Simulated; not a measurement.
# Molecular dynamics of random rutile alloy of IrO2 and SiO2 (96 atoms), part 2 of 2

Aim: follow random rutile alloy of IrO2 and SiO2 (96 atoms) for a short time with forces from DFT, then look at structure and electrons in the last frame.

Kohn-Sham DFT, PBE, PAW (set soft_2), plane waves.

The cell: 24 Si, 64 O and 8 Ir. The host structure and its lattice constant were typed by rule, without a check against the phase diagram. The main run has no spin polarisation. The levels lack spin–orbit coupling.

So far. Step 2 (Dynamics started at 600 K): Over the second half of 76 fs the temperature averages 1529 K, falling from about 1673 to 1301 K (means over the first and last quarter of that half). The conserved energy stays within 1.8 meV/atom, peak to peak. From first frame to last O has the largest mean square displacement, 0.074 Å² at the end; the farthest move is 0.59 Å. The mean temperature of 1529 K lies well off the 600 K of the input, so the thermostat hasn't yet brought the run to equilibrium.

### 3. Structure statistics late in the run

The g(r) is a mean over the second half; what follows it is taken at the last frame.

Density 6.64 g/cm³, 8.426 Å³ an atom.

Mean of 14 frames. Pair distribution functions g(r), in bins of 0.2 Å:

| r (Å) | total | O-O | O-Si | O-Ir | Si-Si | Si-Ir | Ir-Ir |
| --- | --- | --- | --- | --- | --- | --- | --- |
| 1.50 | 0.06 | 0.00 | 0.17 | 0.00 | 0.00 | 0.00 | 0.00 |
| 1.70 | 1.84 | 0.00 | 5.44 | 0.32 | 0.00 | 0.00 | 0.00 |
| 1.90 | 1.75 | 0.01 | 3.57 | 5.06 | 0.00 | 0.00 | 0.00 |
| 2.10 | 0.41 | 0.14 | 0.23 | 2.40 | 0.00 | 0.00 | 0.00 |
| 2.30 | 0.60 | 1.29 | 0.03 | 0.11 | 0.00 | 0.00 | 0.00 |
| 2.50 | 1.44 | 3.22 | 0.00 | 0.00 | 0.10 | 0.00 | 0.00 |
| 2.70 | 1.34 | 2.63 | 0.02 | 0.07 | 1.63 | 1.30 | 0.00 |
| 2.90 | 0.66 | 1.08 | 0.14 | 0.25 | 0.92 | 1.18 | 0.49 |
| 3.10 | 0.92 | 0.61 | 1.08 | 1.14 | 1.80 | 0.92 | 1.71 |
| 3.30 | 1.34 | 0.30 | 1.67 | 1.48 | 4.54 | 4.35 | 2.29 |
| 3.50 | 0.92 | 0.57 | 1.12 | 1.10 | 1.00 | 1.81 | 4.46 |
| 3.70 | 0.77 | 0.46 | 1.25 | 1.21 | 0.11 | 0.23 | 0.11 |
| 3.90 | 0.75 | 0.47 | 1.24 | 1.05 | 0.07 | 0.20 | 0.00 |
| 4.10 | 1.08 | 0.87 | 1.52 | 1.03 | 0.61 | 0.75 | 0.12 |
| 4.30 | 1.43 | 1.25 | 1.59 | 1.94 | 1.16 | 1.21 | 0.99 |
| 4.50 | 1.09 | 1.70 | 0.65 | 0.76 | 0.24 | 0.38 | 0.00 |
| 4.70 | 0.84 | 1.59 | 0.25 | 0.29 | 0.14 | 0.08 | 0.13 |
| 4.90 | 0.94 | 1.19 | 0.68 | 0.58 | 1.06 | 1.00 | 2.07 |
| 5.10 | 1.23 | 1.00 | 0.89 | 1.12 | 3.54 | 3.17 | 2.00 |
| 5.30 | 1.17 | 0.94 | 1.27 | 1.38 | 1.40 | 1.84 | 1.99 |
| 5.50 | 0.85 | 0.62 | 1.20 | 1.12 | 0.39 | 0.43 | 0.49 |
| 5.70 | 0.62 | 0.51 | 0.83 | 0.78 | 0.33 | 0.35 | 0.16 |
| 5.90 | 0.64 | 0.77 | 0.55 | 0.55 | 0.41 | 0.58 | 0.00 |
| 6.10 | 0.83 | 0.88 | 0.88 | 0.82 | 0.40 | 0.66 | 0.00 |
| 6.30 | 1.21 | 1.04 | 1.61 | 1.65 | 0.28 | 0.20 | 0.00 |
| 6.50 | 1.41 | 1.41 | 1.58 | 1.62 | 0.64 | 0.84 | 0.48 |
| 6.70 | 1.32 | 1.49 | 1.02 | 1.07 | 1.69 | 2.06 | 1.53 |
| 6.90 | 1.21 | 1.16 | 0.86 | 0.82 | 2.75 | 2.83 | 3.52 |

Bonds by pair of elements; cutoffs follow the first minimum of g(r), held within bounds set by covalent radii, and pairs that aren't listed don't count as bonded:

| pair A-B | cutoff (Å) | bonds | mean length (Å) | spread (Å) | shortest (Å) | B about A | A about B |
| --- | --- | --- | --- | --- | --- | --- | --- |
| O-Si | 2.16 | 143 | 1.80 | 0.108 | 1.52 | 2.23 | 5.96 |
| O-Ir | 2.48 | 48 | 1.97 | 0.1 | 1.80 | 0.75 | 6 |

How many atoms have how many bonded neighbours:

| element | mean | 2 | 3 | 5 | 6 |
| --- | --- | --- | --- | --- | --- |
| Ir | 6 | 0 | 0 | 0 | 8 |
| O | 2.98 | 1 | 63 | 0 | 0 |
| Si | 5.96 | 0 | 0 | 1 | 23 |

Bond angles (no mean is given where the spread exceeds 20°):

| angle | count | mean (°) | spread (°) |
| --- | --- | --- | --- |
| O-Si-O | 355 | - | - |
| O-Ir-O | 120 | - | - |
| Si-O-Si | 107 | 122 | 17.4 |
| Ir-O-Si | 71 | 116 | 17 |
| Ir-O-Ir | 12 | 117 | 11.9 |

Oxygen atoms by the number of network formers (Si, P, Ge, B, Al, As, Ga) bound to them:

| network formers bound to O | O atoms | per cent |
| --- | --- | --- |
| 0 | 1 | 1.6 |
| 1 | 10 | 15.6 |
| 2 | 26 | 40.6 |
| 3 | 27 | 42.2 |

Network units: each former by its oxygen neighbours and how many of them bridge to another former:

| former | O neighbours | bridging O | atoms |
| --- | --- | --- | --- |
| Si | 5 | 5 | 1 |
| Si | 6 | 5 | 10 |
| Si | 6 | 6 | 13 |

Bond length by coordination (bonds to H left out):

| element | coordination | atoms | mean bond length (Å) |
| --- | --- | --- | --- |
| O | 2 | 1 | 1.79 |
| O | 3 | 63 | 1.84 |
| Si | 5 | 1 | 1.81 |
| Si | 6 | 23 | 1.80 |

Rings of the network by King's shortest-path rule, up to 12 atoms, one path for each pair of neighbours; H, halogens, alkali and alkaline-earth atoms are left out, and the last column divides by all other atoms, bonded or not:

| ring size (atoms) | rings | per network atom |
| --- | --- | --- |
| 4 | 31 | 0.323 |
| 6 | 124 | 1.29 |
| 8 | 97 | 1.01 |

For some of the pairs, g(r) has its first main peak near 2.53 Å (O-O), 1.77 Å (O-Si) and 1.97 Å (O-Ir). Counting bonds as in the table, all Ir atoms have 6, 98 % of O atoms have 3 and 96 % of Si atoms have 6 bonded neighbours. Counting bonds to Si alone, not to Ir, 41 % of the oxygens join two of these atoms and 16 % one; 42 % join three; 2 % join none. The commonest Si unit has 6 oxygens, 6 of them shared with other formers (13 of 24 atoms). Rings of 6 atoms are the most common (49 % of those counted); sizes run from 4 to 8.

### 4. Single point at the last frame

The last frame is solved once more, with the analyses that the dynamics left out.

Contents of input.yaml:

```yaml
crystal:
  lattice:
    - [8.5176, 0.0, 0.0]
    - [0.0, 8.5176, 0.0]
    - [0.0, 0.0, 11.1492]
  atoms:
    - { symbol: Si, position: [0.01676, 0.98537, 0.99446] }
    - { symbol: Si, position: [0.24896, 0.24363, 0.12227] }
    - { symbol: O, position: [0.13324, 0.13928, 0.01319] }
    - { symbol: O, position: [0.34873, 0.34329, 0.0017] }
    [... 86 atom lines left out ...]
    - { symbol: Si, position: [0.48975, 0.50454, 0.75032] }
    - { symbol: Si, position: [0.75525, 0.75196, 0.87312] }
    - { symbol: O, position: [0.65954, 0.65663, 0.75799] }
    - { symbol: O, position: [0.86058, 0.84507, 0.75743] }
    - { symbol: O, position: [0.59737, 0.90169, 0.87692] }
    - { symbol: O, position: [0.8945, 0.60281, 0.89702] }
kpoints:
  mp_grid: { grid: [2, 2, 1] }
hamiltonian:
  xc: pbe
scf:
  occupations: { method: gaussian, width: 0.025 }
output:
  forces: true
  stress: true
  populations: true
  dos:
    method: { smearing: { sigma: 0.15 } }
    de: 0.1
    projected: { site_lists: { Ir: [Ir], O: [O], Si: [Si] } }
  eigenvalues: true
  write_density: true
  write_potential: true
  volumetric_format: npy
```

Run with:

```sh
$ dft run input.yaml --threads 8 --pin off --max-ram 15872MiB --backend cpu --events-out ev --progress --plain --runs-dir out
```

Numbers of over 12 decimals in the logs are rounded to 6 here.

Output:

```text
[...]
Crystal: 96 atoms, lattice volume = 808.869 Å³
Basis set: ecut = 420 eV, 15837 PW (Γ), exchange–correlation on 120×120×150 points (8 copies of the dense FFT grid, shifted against one another)
Bands: 404, of which v1, the nominal top of the filled ones, is band 308 counted from 1 (307 counted from 0)
Symmetry: 1 space group operations
[...]
k-points: 4
[...]
SCF iter   1: F=—  HF=-147076.470356 eV  |F-HF|=—  |Δ(HF+E_count)|=         —  Δρ=1.55e-2  dr2=2.58e0  ethr=1.77e-3  ⟨swp⟩=6.0  Hψ=6867  notcnv=0  defer=136
[...]
SCF iter  15: F=-147076.194628 eV  HF=-147076.194628 eV  |F-HF|=5.84e-8  |Δ(HF+E_count)|=   2.60e-8  Δρ=1.94e-6  dr2=7.11e-8  ethr=1.62e-11  ⟨swp⟩=18.5  Hψ=12793  notcnv=0
SCF 1 converged in 15 iterations: F = -147076.194628 eV  dr2 = 7.11e-8
[...]
SCF converged after 15 iterations
Free energy (F): -147076.194628 eV
[...]
Internal energy: -147076.182405 eV  (E = F + TS)
E sigma→0 (E₀):  -147076.188516 eV
Entropy (-TS):   -0.012223 eV (-0.127 meV/atom)
Fermi energy:    12.649728 eV
[...]
--- Forces (eV/Å), atoms counted from 1 ---
  atom   1  Si    -4.38740121     1.36273948     2.93396987
  atom   2  Si    -0.14009102    -1.05308410    -0.31603449
  atom   3  O      4.09957908     3.60924202    -2.19361051
  atom   4  O     -4.58450795    -4.27948356     0.38630154
  atom   5  O      0.02132971    -0.71721128     0.76132501
  atom   6  O     -1.20901180     1.22648235    -1.85644311
  atom   7  Si     0.52232638     4.25848703    -2.38172586
  atom   8  Ir     1.17372846    -0.92919136    -2.86681916
  atom   9  O      1.44585833    -0.31747418     2.62029112
  atom  10  O      0.64278925     0.45672290    -0.40874133
  atom  11  O     -1.59022701     4.04792642     0.25997876
  atom  12  O     -1.79968343     2.05311465     5.40009645
  atom  13  Si     1.06742524     0.54794382    -0.69366932
  atom  14  Ir    -1.58718304     2.31533992    -4.15493160
[...]
atom  95  O     -1.66669503     0.04568920     0.77802906
  atom  96  O      1.37416680    -0.77205947    -1.08794539
  max |Σ_I F_I| component: 6.97e-5 eV/Å
--- Stress (GPa, compression-positive) ---
       17.867518       0.600697      -1.275882
        0.600697      17.347066      -1.591757
       -1.275882      -1.591757      18.131588
  P = ⅓ Tr σ = 17.7821 GPa (177.821 kbar)
--- Band table (eV) ---
[...]
--- Löwdin populations: 96 sites ---
  site symbol       q [e]
     0     Si      2.3469
     1     Si      2.4127
     2      O      6.7161
[...]
95      O      6.6842
  spilling = 0.009527 (of n_electrons = 616.000000)
```

Run time: 39 s. Hardware: 8 threads of Intel Xeon Platinum 8259CL at 2.50GHz (Skylake/Cascade Lake), shared host; peak memory 5.9 GiB.

Numbers from this run:

```yaml
free_energy: -147076.1946 eV
free_energy_per_atom: -1532.0437 eV/atom
scf_cycles: 15
pressure: 17.78 GPa
r_m_s_force_component: 2.014 eV/Å
longest_force: 8.402 eV/Å
fermi_energy: 12.65 eV
levels_partly_filled_by_over_2_per_cent: 5
spilling_of_the_projection: 0.009527
```

Neighbours are counted within 2.16 Å (O-Si), 2.48 Å (O-Ir), the cutoffs taken from the dynamics.

Length of the force by element and coordination:

| element | coordination | atoms | mean length of the force (eV/Å) | spread | least | most |
| --- | --- | --- | --- | --- | --- | --- |
| Ir | all | 8 | 4.65 | 1.16 | 3.23 | 6.75 |
| O | all | 64 | 2.87 | 1.51 | 0.660 | 7.49 |
| O | 2 | 1 | 3.65 | 0 | 3.65 | 3.65 |
| O | 3 | 63 | 2.86 | 1.51 | 0.660 | 7.49 |
| Si | all | 24 | 3.10 | 1.86 | 0.529 | 8.40 |
| Si | 5 | 1 | 6.00 | 0 | 6.00 | 6.00 |
| Si | 6 | 23 | 2.97 | 1.80 | 0.529 | 8.40 |

Löwdin charges by element and coordination (they lack the spilled electrons, 0.061 e an atom on average):

| element | coordination | atoms | mean charge (e) | spread | least | most |
| --- | --- | --- | --- | --- | --- | --- |
| Ir | all | 8 | 1.42 | 0.0527 | 1.36 | 1.53 |
| O | all | 64 | -0.690 | 0.0401 | -0.745 | -0.524 |
| O | 2 | 1 | -0.665 | 0 | -0.665 | -0.665 |
| O | 3 | 63 | -0.691 | 0.0403 | -0.745 | -0.524 |
| Si | all | 24 | 1.61 | 0.019 | 1.57 | 1.65 |
| Si | 5 | 1 | 1.61 | 0 | 1.61 | 1.61 |
| Si | 6 | 23 | 1.61 | 0.0194 | 1.57 | 1.65 |

Density of states as counts of states in windows of 1 eV (from the Fermi level), total and the larger projections:

| from (eV) | to (eV) | total | O p | Ir d | Si p |
| --- | --- | --- | --- | --- | --- |
| -18 | -13 | 0.0 | 0.0 | 0.0 | 0.0 |
| -13 | -12 | 0.3 | 0.2 | 0.0 | 0.0 |
| -12 | -11 | 10.8 | 6.9 | 0.4 | 0.5 |
| -11 | -10 | 19.7 | 12.7 | 1.1 | 1.3 |
| -10 | -9 | 24.4 | 16.5 | 2.1 | 2.7 |
| -9 | -8 | 36.7 | 25.8 | 4.0 | 4.4 |
| -8 | -7 | 44.5 | 32.5 | 4.7 | 4.4 |
| -7 | -6 | 44.0 | 34.1 | 3.9 | 3.3 |
| -6 | -5 | 46.9 | 38.3 | 3.8 | 2.2 |
| -5 | -4 | 51.5 | 44.5 | 3.5 | 1.3 |
| -4 | -3 | 52.2 | 46.3 | 3.4 | 0.7 |
| -3 | -2 | 43.4 | 38.9 | 2.8 | 0.4 |
| -2 | -1 | 27.3 | 13.8 | 12.4 | 0.3 |
| -1 | 0 | 22.3 | 9.3 | 12.2 | 0.2 |
| 0 | 1 | 7.8 | 3.5 | 4.1 | 0.1 |
| 1 | 2 | 1.4 | 0.5 | 0.8 | 0.0 |
| 2 | 3 | 10.7 | 3.2 | 5.9 | 0.2 |
| 3 | 4 | 17.2 | 5.4 | 8.0 | 0.5 |
| 4 | 5 | 9.4 | 2.5 | 2.1 | 0.8 |

Between -26 and -18 eV lie 128 more states.

The stored curve holds about 552 of the 616 electrons; the rest, give or take the few that broadening carries across the Fermi level, lie in deeper levels below its range.

The levels nearest the highest filled one (over half full), pooled over k-points and spins:

| level less the highest filled one (eV) | occupation |
| --- | --- |
| -0.0408 | 1.99 |
| -0.0386 | 1.99 |
| -0.0256 | 1.91 |
| -0.0059 | 1.44 |
| -0.0031 | 1.32 |
| 0 | 1.19 |
| 0.0283 | 0.173 |
| 0.0745 | 0 |
| 0.0844 | 0 |
| 0.150 | 0 |
| 0.170 | 0 |
| 0.181 | 0 |

Valence density in the ab plane at fractional z = 0.001, with atoms of Si and O and Ir within 0.2 Å of it. It is the smooth field of the valence electrons, not physical close to the nuclei.

Ten even steps from '_' (0.1 e/Å³) to '@' (8.6 e/Å³), each cell a mean:
```
________________________________________________
______________......__________________..::..____
____________..==++::__________________--**==..__
____________::**%%==..______________..==%%**..__
____________..==++::__________________::==--____
______________....______________________________
____..::::..__________________::--::____________
____::****::________________..++##==..__________
____::++**::________________..==##==..__________
____..::::____________......__::::..____________
____________________::++##==..__________________
____________________==%%@@##::__________________
____________________--%%@@**::__________________
________________......--++--..__________....____
______________--++==......____________::++==::__
____________..==%%**..________________--####::__
______________::++==..________________::====..__
________________....____________________....____
____......____________________::::..____________
__..--++--__________________::**++::____________
__..++##==..________________::****::____________
__..--==::__________________..::::..____________
____....________________________________________
________________________________________________
```
Columns run along a (8.5 Å), rows up along b (8.5 Å). Atoms in or near the plane, at fractional coordinates: Si at (0.02, 0.99), O at (0.13, 0.14), O at (0.35, 0.34), Si at (0.01, 0.49), O at (0.16, 0.66), O at (0.33, 0.84), Si at (0.50, 0.98), O at (0.66, 0.15), O at (0.86, 0.34), Ir at (0.50, 0.49), O at (0.67, 0.66), O at (0.85, 0.85).

Electrostatic potential energy in the ab plane at fractional z = 0.001, with atoms of Si and O and Ir within 0.2 Å of it. With pseudopotentials it is smooth inside the atoms' cores, unlike the true potential.

Ten even steps from '_' (-48 eV) to '@' (17 eV), each cell a mean:
```
____==##@@@@@@@@@@%%--____..++%%@@@@@@@@@@%%**..
::--**%%@@@@@@%%####++::..--##%%@@@@@@%%**####==
**##%%@@@@@@##==::==##****##%%@@@@@@%%==::--####
%%@@@@@@@@@@**::__--%%%%%%%%@@@@@@@@%%--__::**@@
@@@@@@@@@@@@##--::++@@@@@@@@@@@@@@@@%%++--++%%@@
@@@@@@@@%%%%%%####@@@@@@@@@@@@@@%%%%%%%%%%@@@@@@
@@@@%%++++##%%@@@@@@@@@@@@@@@@**==**%%@@@@@@@@@@
@@@@**::::++%%@@@@@@@@@@@@@@##--..--##@@@@@@@@@@
@@%%**::::++@@@@@@@@@@%%%%%%##--..--%%@@@@@@@@@@
**####****%%@@@@@@@@##**++**%%**++##@@@@@@@@%%##
..--**%%@@@@@@@@@@%%==..__..++%%@@@@@@@@@@%%**--
____++%%@@@@@@@@@@##::______==%%@@@@@@@@@@%%==__
__..++%%@@@@@@@@@@##::______==%%@@@@@@@@@@%%++__
::==##@@@@@@@@@@####++::..--**@@@@@@@@@@%%##**==
##%%%%@@@@@@%%++::--******##%%@@@@@@@@**----**##
@@@@@@@@@@@@##--__::**@@@@@@@@@@@@@@@@==....++@@
@@@@@@@@@@@@%%==::==%%@@@@@@@@@@@@@@%%++----##@@
@@@@@@@@@@%%%%%%##%%@@@@@@@@@@@@@@%%%%%%##%%@@@@
@@@@%%##%%%%%%@@@@@@@@@@@@@@@@****##%%@@@@@@@@@@
@@%%==::==%%@@@@@@@@@@@@@@@@**::::++@@@@@@@@@@@@
@@##--..--%%@@@@@@@@@@@@@@@@++::::++@@@@@@@@@@@@
####==--++@@@@@@@@@@%%####%%##++++%%@@@@@@@@@@%%
::--**##%%@@@@@@@@%%**==--++##%%@@@@@@@@@@@@##==
____==%%@@@@@@@@@@%%==____..**%%@@@@@@@@@@%%**..
```
Columns run along a (8.5 Å; values clipped at the 3rd and 97th percentile), rows up along b (8.5 Å). Atoms in or near the plane, at fractional coordinates: Si at (0.02, 0.99), O at (0.13, 0.14), O at (0.35, 0.34), Si at (0.01, 0.49), O at (0.16, 0.66), O at (0.33, 0.84), Si at (0.50, 0.98), O at (0.66, 0.15), O at (0.86, 0.34), Ir at (0.50, 0.49), O at (0.67, 0.66), O at (0.85, 0.85).

Mean Löwdin charges: Ir +1.42, O -0.69, Si +1.61 e (they miss 0.95 % of the electrons, so they add up to more than the cell's charge).

The surroundings of O71, picked at random, nearest first, numbered as they follow in the input and with coordinates relative to it.

| atom | x | y | z | distance (Å) | bonds | Löwdin charge (e) | Fx | Fy | Fz (eV/Å) |
| --- | --- | --- | --- | --- | --- | --- | --- | --- | --- |
| O71 | 0.00 | 0.00 | 0.00 | 0.00 | 3 | -0.69 | 0.07 | -0.30 | 3.06 |
| Si91 | -1.08 | 0.87 | -0.98 | 1.70 | 6 | 1.61 | 1.21 | 0.55 | -1.47 |
| Si68 | 1.05 | -1.33 | 0.36 | 1.73 | 6 | 1.60 | 1.72 | -0.55 | 0.85 |
| Ir73 | -0.97 | 0.78 | 1.62 | 2.05 | 6 | 1.38 | 1.19 | 5.36 | 0.33 |
| O70 | 2.07 | -0.62 | -0.86 | 2.32 | 3 | -0.60 | 1.02 | 1.70 | 0.55 |
| O22 | -2.25 | -0.37 | -0.55 | 2.34 | 3 | -0.70 | -0.73 | 1.20 | -3.85 |
| O93 | 0.37 | 2.16 | -0.89 | 2.37 | 3 | -0.73 | 0.81 | 0.75 | -0.69 |
| O65 | -0.07 | 0.16 | -2.41 | 2.42 | 3 | -0.71 | -2.04 | 0.42 | 0.55 |
| O69 | 0.31 | -2.29 | -0.79 | 2.44 | 3 | -0.73 | 0.23 | 0.49 | -2.04 |

The column of bonds counts only the pairs O-Si within 2.16 Å, O-Ir within 2.48 Å; other neighbours, such as metal atoms beside each other in a compound, aren't counted, and periodic images can show an atom twice.

### 5. What came out

| Quantity | Value |
| --- | --- |
| mean temperature, second half | 1529 K |
| temperature swing, second half | 163.8 K |
| slope of the conserved energy against time, by least squares | -1.867 meV/atom/ps |
| free energy per atom | -1532.0437 eV/atom |
| density | 6.643 g/cm³ |
| pressure | 17.78 GPa |
| r.m.s. force component | 2.014 eV/Å |
| wall time of the 2 DFT runs | 6.1 min |

In words: Over the second half of 76 fs the temperature averages 1529 K, falling from about 1673 to 1301 K (means over the first and last quarter of that half). The conserved energy stays within 1.8 meV/atom, peak to peak. The mean temperature of 1529 K lies well off the 600 K of the input, so the thermostat hasn't yet brought the run to equilibrium. The count of bonds goes from 192 in the first frame to 191 in the last, by one set of cutoffs: 1 pairs passed out of them and 0 came within. The run spans 0.08 ps, too short for its means to be equilibrium values. Counting bonds as in the table, all Ir atoms have 6, 98 % of O atoms have 3 and 96 % of Si atoms have 6 bonded neighbours. Counting bonds to Si alone, not to Ir, 41 % of the oxygens join two of these atoms and 16 % one; 42 % join three; 2 % join none.

5 levels are partly filled, by over 2 % (on the run's k-points): at this level the cell shows no clear gap.

**Limits.** The dynamics ran on a 1×1×1 mesh and the single point on 2×2×1, so their forces and energies differ by that too. The pressure of 18 GPa is that of one thermal frame at a volume set beforehand, without the kinetic term.

[Logs are printed without paths, hosts, clocks, repeated set-up lines and the standing remarks that a program may print on its own settings, such as how far it seeks lower states.]

[Hosts, paths, dates, database ids (printed as entryN), source tags and the programs' standing remarks are cut or masked in the printed files.]
